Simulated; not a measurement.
# C_i (4-fold void) in SiC (F-43m), charge 0, part 2 of 2

How does the lattice of SiC (F-43m) respond to C_i (4-fold void) at charge 0, and which states lie at the filling edge? The model is a cell of 54 host atoms with 1 C put in.

Plane-wave PAW DFT, r2SCAN; relaxation and single points of a defect supercell.

So far. Step 2 (Relaxing the atoms, r2SCAN): Among the atoms that came to bonding distance: C16–C55 1.36 Å (from 2.18).

## Step 3: Single point

Level of this step: plane-wave PAW DFT, r2SCAN; single point of a neutral defect supercell on the structure relaxed with r2SCAN; PAW set soft_1.

This run also reports how far each state near the gap is spread, and the spin density at the nuclei.

q0_M2.point/input.yaml reads:

```yaml
crystal:
  checkpoint: "../q0_M2.relax.run"
  host: checkpoint
basis:
  ecutwfc: 500
  xc_grid: 2
hamiltonian:
  xc: r2scan
  pseudopotentials: { kind: paw, paw: { folder: soft_1 } }
kpoints:
  mp_grid: { grid: [2, 2, 2], shift: [0.5, 0.5, 0.5] }
magnetization:
  spin_polarized: true
  initial_magnetization: 2
  spin_locking: { lock_magnetization: hard }
scf:
  occupations: { method: fixed }
  max_iter: 100
output:
  forces: true
  eigenvalues: true
  charged_corrections:
    epsilon: 7.06
    static_epsilon: 10.43
    defect_position: [0.25, 0.916667, 0.25]
  eigenstates: { localisation: true }
  populations: true
  efg: {}
  band_densities: [{ bands: [v1, v1] }, { bands: [c1, c1] }]
  write_density: true
  write_potential: true
  volumetric_format: npy
checkpoint:
  read: "../q0_M2.relax.run"
  write: "../q0_M2.point.run"
  compress: false
  write_wavefunctions: false
  write_every: 100000
```

Launch:

```bash
> dft run input.yaml --threads 4 --pin off --max-ram 7536MiB --backend cpu --events-out ev --progress --plain --runs-dir out
```

Numbers of over 12 decimals in the logs are rounded to 6 here.

Log:

```text
[...]
crystal.checkpoint: the structure is that of <dir>, a `relax` run, at its step 19: its result, under r2scan at a charge of 0 e; 55 atoms read, 0 with a starting moment; crystal.structure_sha256 for this input is
[...]
Crystal: 55 atoms, lattice volume = 558.142 Å³
Basis set: ecut = 500 eV, 14163 PW (Γ), exchange–correlation on 144×144×144 points (8 copies of the dense FFT grid, shifted against one another)
Bands: 166, of which v1, the nominal top of the filled ones, is band 110 counted from 1 (109 counted from 0)
Symmetry: 1 space group operations
[...]
k-points: 4 of 8 (time reversal used)
[...]
Stability of the state it starts from, as read at its close in the collinear treatment: not read, because the mixer in use, unlike msr1, does not test its closes by its own steps (another_mixer); its run was given moments
Starting moments: Σ|m| = 2 μB on 55 of 55 sites; this step starts from the density that it was given
[...]
SCF iter   1: F=—  HF=-24310.476541 eV  |F-HF|=—  |Δ(HF+E_count)|=         —  Δρ=8.08e-7 (↑8.08e-7 ↓7.95e-7)  dr2=1.05e-8  dr2_τ=5.49e-11  dr2_m=2.32e-11  M=2.000 μB ∫|m|=2.095 μB  β_m=1.20  ethr=1.51e-11  ⟨swp⟩=3.5  Hψ=3109  notcnv=0
[...]
SCF iter   2: F=-24310.476541 eV  HF=-24310.476541 eV  |F-HF|=3.00e-9  |Δ(HF+E_count)|=   2.32e-9  Δρ=6.21e-7 (↑6.18e-7 ↓6.21e-7)  dr2=6.19e-9  dr2_τ=3.12e-11  dr2_m=1.60e-12  M=2.000 μB ∫|m|=2.095 μB  ethr=4.76e-12  ⟨swp⟩=7.0  Hψ=6202  notcnv=0
SCF 1 converged in 2 iterations: F = -24310.476541 eV  dr2 = 6.19e-9
[...]
this state was not tested for a lower state beside it, because the mixer in use, unlike msr1, does not test its closes by its own steps (another_mixer; see scf.mixing.algorithm and scf.lower_state_search)
SCF converged after 2 iterations
Magnetization: 2.0000 μB (111.0000 up, 109.0000 down)
Absolute magnetization: 2.0953 μB (∫|ρ↑−ρ↓|, with the PAW one-centre terms)
[...]
Per-site moments (μB) at R_I (Å): [(0.000715302, 0.775230), (0.018860, 0.760477), (0.016794, 0.728906), [... 52 left out ...]
Free energy (F): -24310.476541 eV
[...]
Internal energy: -24310.476541 eV  (E = F + TS)
E sigma→0 (E₀):  -24310.476541 eV
Fermi energy:    11.302166 (↑ 11.302166, ↓ 9.345697) eV
[...]
--- Forces (eV/Å), atoms counted from 1 ---
  atom   1  Si     0.00013694    -0.00260741     0.00383170
  atom   2  C      0.00524003     0.00400209     0.00283812
  atom   3  Si     0.00156824    -0.00553459     0.00802671
  atom   4  C      0.00076893    -0.00638464     0.00374881
  [... 14 atoms left out ...]
  atom  19  Si    -0.00039913    -0.00270026    -0.00036702
  atom  20  C      0.00096139    -0.00040046    -0.00159903
  atom  21  Si    -0.00048378    -0.00096921     0.00117348
  [... 10 atoms left out ...]
  atom  32  C     -0.00000637     0.00249661     0.00012581
  atom  33  Si    -0.00467397    -0.00218159     0.00653572
  atom  34  C     -0.00092337    -0.00070923    -0.00126743
  [... 20 atoms left out ...]
  atom  55  C     -0.00178323     0.00466302     0.00443773
  max |Σ_I F_I| component: 3.57e-3 eV/Å
--- PAW observables at the nuclei: V_zz in 10²¹ V/m², potentials from the cell's mean, atoms counted from 1 ---
  [... 2 lines on atoms farther from the defect left out ...]
  atom   2  C  V_zz =    -0.823112   η = 0.4278   by run symmetry: allowed
            electrostatic potential = -418.866441 V   contact ρ = 865.571683 e/Å³   contact ρ_s (e/Å³): all electrons +0.177786, valence +0.188975
  atom   3  Si V_zz =    +2.587086   η = 0.1624   by run symmetry: allowed
[...]
atom   4  C  V_zz =    -1.118025   η = 0.3351   by run symmetry: allowed
[...]
atom  19  Si V_zz =    +0.276893   η = 0.6246   by run symmetry: allowed
[...]
atom  20  C  V_zz =    +0.074653   η = 0.0623   by run symmetry: allowed
[...]
atom  21  Si V_zz =    +0.334175   η = 0.5315   by run symmetry: allowed
[...]
atom  32  C  V_zz =    -0.960932   η = 0.3963   by run symmetry: allowed
[...]
atom  33  Si V_zz =    +2.281104   η = 0.2691   by run symmetry: allowed
[...]
atom  34  C  V_zz =    -1.183553   η = 0.3571   by run symmetry: allowed
[...]
atom  55  C  V_zz =    +2.588927   η = 0.2563   by run symmetry: allowed
[...]
--- Band table (eV; the first three rows and the last of 8) ---
[...]
[... further k-points left out ...]
--- Löwdin populations: 55 sites ---
  site symbol       q [e]    m [muB]
     0     Si      2.9417     0.0033
     1      C      4.9768     0.0271
     2     Si      2.8952     0.0082
     3      C      4.9796     0.0366
  [... 14 atoms left out ...]
    18     Si      2.9352     0.0015
    19      C      4.9676    -0.0005
    20     Si      2.9319     0.0033
  [... 10 atoms left out ...]
    31      C      4.9788     0.0324
    32     Si      2.9036     0.0189
    33      C      4.9787     0.0348
  [... 20 atoms left out ...]
    54      C      4.5506     0.7136
  spilling = 0.010463 (of n_electrons = 220.000000)
--- Band densities, each state counted as filled ---
  window                                       electrons  max residual (eV)  cut levels
  bands: [v1, v1]                    1.000000 + 1.000000             1.0e-5           0
  bands: [c1, c1]                    1.000000 + 1.000000             1.9e-5           0
```

Elapsed: 63 s, on 4 threads of Arm Neoverse V1, shared host; peak memory 2.7 GiB; 4.1 min of CPU time.

States next to the filling edge at the first k-point, on the run's own zero (eigenstates.tsv). The participation number counts the atoms that a state is spread over, of 55; bands count from 0.

```tsv
spin	band	energy (eV)	occupation	participation	largest share on	share
down	103	8.646	1.00	38.3	C2	0.04
down	104	8.778	1.00	41.2	C38	0.04
down	105	8.812	1.00	42.6	C46	0.04
down	106	8.880	1.00	30.3	C52	0.08
down	107	9.329	1.00	40.2	C18	0.04
down	108	9.346	1.00	40.9	C54	0.03
down	109	12.088	0.00	41.9	C55	0.07
down	110	12.275	0.00	28.7	C16	0.13
down	111	12.328	0.00	30.2	C55	0.13
down	112	12.627	0.00	16.8	C16	0.21
down	113	12.647	0.00	24.5	C55	0.16
up	105	8.730	1.00	41.9	C26	0.04
up	106	8.809	1.00	42.4	C24	0.04
up	107	9.292	1.00	39.1	C20	0.04
up	108	9.313	1.00	40.0	C22	0.04
up	109	10.791	1.00	4.8	C55	0.43
up	110	10.870	1.00	4.9	C16	0.42
up	111	12.117	0.00	48.5	Si15	0.04
up	112	12.399	0.00	49.5	Si29	0.03
up	113	12.469	0.00	48.8	Si45	0.03
up	114	12.944	0.00	51.0	Si47	0.03
up	115	13.216	0.00	47.3	Si13	0.04
```

Under r2SCAN at the first k-point of a 2×2×2 shifted mesh, the highest filled state is spin up, spread over 5 of 55 atoms, and the lowest empty one, 1.22 eV above it, is spin down, spread over 42 of 55 atoms.

Löwdin populations of the atoms near the centre, and their excess over far atoms of the same element, which can also hold differences between inequivalent host sites (the log counts sites from 0):

```tsv
atom	distance from the centre (Å)	electrons	excess
C55	1.46	4.551	-0.422
Si3	1.86	2.895	-0.047
Si33	1.87	2.904	-0.038
Si19	1.93	2.935	-0.007
Si21	1.94	2.932	-0.010
C32	2.22	4.979	0.006
C2	2.22	4.977	0.004
C20	2.22	4.968	-0.005
```

The largest moments in the atoms' spheres: C16 0.25, C55 0.24, C10 0.03, C52 0.03, C4 0.03, C34 0.03 μB.

Contact couplings A = (2/3) μ0 ge μB gN μN ρs / (2S h), for each element's most abundant magnetic isotope:

```tsv
atom	isotope	distance from the centre (Å)	contact spin density (e/Å³)	A (MHz)
Si33	29Si	1.87	0.777	-51.2
Si15	29Si	3.81	0.718	-47.3
Si3	29Si	1.86	0.682	-44.9
C16	13C	2.81	0.519	43.2
C55	13C	1.46	0.504	42.0
Si17	29Si	3.78	0.594	-39.1
C10	13C	4.83	0.190	15.8
C32	13C	2.22	0.187	15.6
C2	13C	2.22	0.178	14.8
C54	13C	4.81	0.173	14.4
```

Spin density in the ac plane at fractional y = 0.917, through the centre.

Ten even steps from '_' (-1.18 × 1e-2 e/Å³) to '@' (9.08 × 1e-2 e/Å³), each cell a mean:
```
....................................................
....................................................
....................................................
....................................................
....................................................
....................................................
....................................................
....................................................
....................................................
....................................................
....................................................
....................................................
------::............................................
--****==::......................................____
..##@@**--......................................____
..**@@**::........................................__
::**@@##::____......................................
..--**##--..____....................................
....--==--::........................................
........::..........................................
....................................................
....................................................
....................................................
....................................................
```
Columns run along a (9.2 Å), rows up along c (9.2 Å).

Electrostatic potential energy in the ac plane at fractional y = 0.917, through the centre. With pseudopotentials it is smooth inside the atoms' cores, unlike the true potential.

Ten even steps from '_' (-18 eV) to '@' (13 eV), each cell a mean:
```
++----**%%@@@@%%##==::==##%%@@@@%%**--::++%%@@@@@@%%
%%######%%@@@@@@%%%%####%%%%@@@@@@%%######%%@@@@@@@@
@@@@@@@@@@@@@@@@@@@@@@@@@@@@@@@@@@@@@@@@@@@@@@@@@@@@
@@@@@@@@@@@@@@@@@@@@@@@@@@@@@@@@@@@@@@@@@@@@@@@@@@@@
%%%%@@@@@@@@%%%%##%%@@@@@@@@@@%%####%%@@@@@@@@@@%%##
==**%%@@@@@@%%**====##%%@@@@@@%%++--++##@@@@@@@@##++
__..++%%@@@@%%**::__::**%%@@@@%%==____--##@@@@@@##--
____::##%%@@@@##--____==##@@@@%%**::____++%%@@@@%%++
++::--**%%@@@@%%##==::==##%%@@@@%%**--::++%%@@@@@@##
%%######%%@@@@@@%%%%####%%%%@@@@@@%%######%%@@@@@@@@
@@@@@@@@@@@@@@@@@@@@@@@@@@@@@@@@@@@@@@@@@@@@@@@@@@@@
@@@@@@@@@@@@@@@@@@@@@@@@@@@@@@@@%%@@@@@@@@@@@@@@@@@@
%%@@@@@@@@@@@@%%##%%@@@@@@@@@@%%####%%@@@@@@@@@@@@%%
####%%@@@@@@%%**====**%%@@@@@@%%++--++##@@@@@@@@%%##
++++##%%@@@@%%**::__::**%%@@@@%%==____--##@@@@@@%%##
++==++##@@@@@@##==____==##@@@@%%**::____++%%@@@@@@##
##****##%%@@@@@@##++--==##%%@@@@%%**--::++##@@@@@@%%
@@%%%%%%@@@@@@@@@@%%####%%%%@@@@@@%%######%%@@@@@@@@
@@@@@@@@@@@@@@@@@@@@@@@@@@@@@@@@@@@@@@@@@@@@@@@@@@@@
@@@@@@@@@@@@@@@@@@@@@@@@@@@@@@@@@@@@@@@@@@@@@@@@@@@@
##%%@@@@@@@@@@%%##%%@@@@@@@@@@%%####%%@@@@@@@@@@%%##
--**%%@@@@@@%%**====##%%@@@@@@%%++==++##@@@@@@@@##==
__..++%%@@@@%%**::__::**%%@@@@%%==____--##@@@@@@##--
____::**%%@@@@##==____==##@@@@%%**::____++%%@@@@%%++
```
Columns run along a (9.2 Å; values clipped at the 3rd and 97th percentile), rows up along c (9.2 Å).

Valence density in the ac plane at fractional y = 0.917, through the centre. It is the smooth field of the valence electrons, not physical close to the nuclei.

Values in units of 1e-1 e/Å³, 13 rows by 16 columns, each cell a mean:
```
2.8 3.4 1.9 0.9 1.0 2.4 3.7 2.7 1.2 0.8 1.8 3.3 3.2 1.5 0.8 1.3
1.2 1.7 1.5 1.0 0.8 1.1 1.6 1.7 1.2 0.9 1.0 1.4 1.7 1.4 0.9 0.9
2.2 1.7 1.5 1.6 2.2 2.4 1.9 1.4 1.4 1.9 2.5 2.1 1.6 1.4 1.7 2.3
4.9 3.4 1.7 1.5 2.9 4.8 4.3 2.2 1.3 2.2 4.4 4.8 2.8 1.4 1.7 3.6
4.0 4.1 2.0 1.0 1.4 3.3 4.4 2.7 1.1 1.1 2.5 4.2 3.4 1.5 0.9 1.9
1.4 2.1 1.6 0.9 0.7 1.2 2.0 1.9 1.1 0.7 0.9 1.7 2.1 1.3 0.7 0.7
1.5 1.4 1.3 1.2 1.5 1.7 1.5 1.4 1.3 1.5 1.6 1.5 1.5 1.4 1.1 1.1
4.7 4.8 2.2 1.4 2.7 4.2 3.6 1.9 1.4 2.4 4.0 3.8 2.2 1.4 1.4 2.3
5.1 9.4 5.7 1.8 1.7 4.0 5.0 3.0 1.2 1.5 3.5 5.0 3.4 1.4 0.9 1.6
1.7 4.0 4.3 2.0 0.9 1.5 2.7 2.3 1.2 0.7 1.3 2.5 2.6 1.4 0.7 0.7
1.1 1.3 1.5 1.3 1.1 1.1 1.4 1.5 1.2 1.1 1.2 1.3 1.5 1.4 1.1 1.1
3.3 2.1 1.4 1.5 2.4 3.2 2.5 1.6 1.5 2.2 3.2 2.9 1.9 1.4 1.9 3.0
5.2 4.0 1.8 1.2 2.4 4.7 4.9 2.6 1.3 1.9 4.0 5.2 3.3 1.5 1.4 3.2
```
Columns run along a (9.2 Å), rows up along c (9.2 Å).

## Step 4: What came out

```yaml
charge: 0
total_moment: 2.00 μB, locked in the input
energy_over_the_lowest_state_of_this_charge_uncorrected: 0.04 eV
energy_gained_in_the_first_finished_relaxation_of_this_state_as_set_up: 5.37 eV, from the start as set up
largest_displacement_from_the_places_given_at_the_start: 1.46 Å
neighbours_of_c55: C 1.36, Si 1.76, Si 1.77, Si 2.49, Si 2.64, C 2.67, C 2.69 Å
highest_filled_state_at_the_first_k_point: spin up, spread over 5 of 55 atoms
lowest_empty_state_at_the_first_k_point: 1.22 eV above it, spin down, spread over 42 of 55 atoms
largest_contact_hyperfine_coupling: -51 MHz (29Si, Si33)
```

What this shows: At charge 0 the cell relaxes by 5.37 eV from its start (a figure that depends in part on that start) in its first finished relaxation; after the last one (r2SCAN) atoms stand up to 1.46 Å from the places given at the start; at the first k-point the highest filled state is spread over 5 of 55 atoms and the lowest empty one lies 1.22 eV above it. Another run of this charge, with another spin or start, lies 0.04 eV lower under r2SCAN at a 2×2×2 shifted mesh, a margin that sampling or further relaxation can turn. The energy fell by 5.368 eV from the randomly displaced start; against the sites as typed, C55 ends farthest off, by 1.46 Å, once the mean shift is taken out. C55 ends 1.46 Å from where it was put, so the defect's name tells the start alone. What this leaves open: r2SCAN makes the gap too small and tends to spread out bound carriers.

[Logs are printed without paths, hosts, clocks, repeated set-up lines and the standing remarks that a program may print on its own settings, such as how far it seeks lower states.]

[Hosts, paths, dates, database ids (printed as entryN), source tags and the programs' standing remarks are cut or masked in the printed files.]

[A defect's name tells the site on which it was built; relaxed atoms can leave that site.]

[For some hosts the program warned that the k-mesh of the response run may be too coarse for force constants and the static dielectric constant; such warnings are not shown here.]
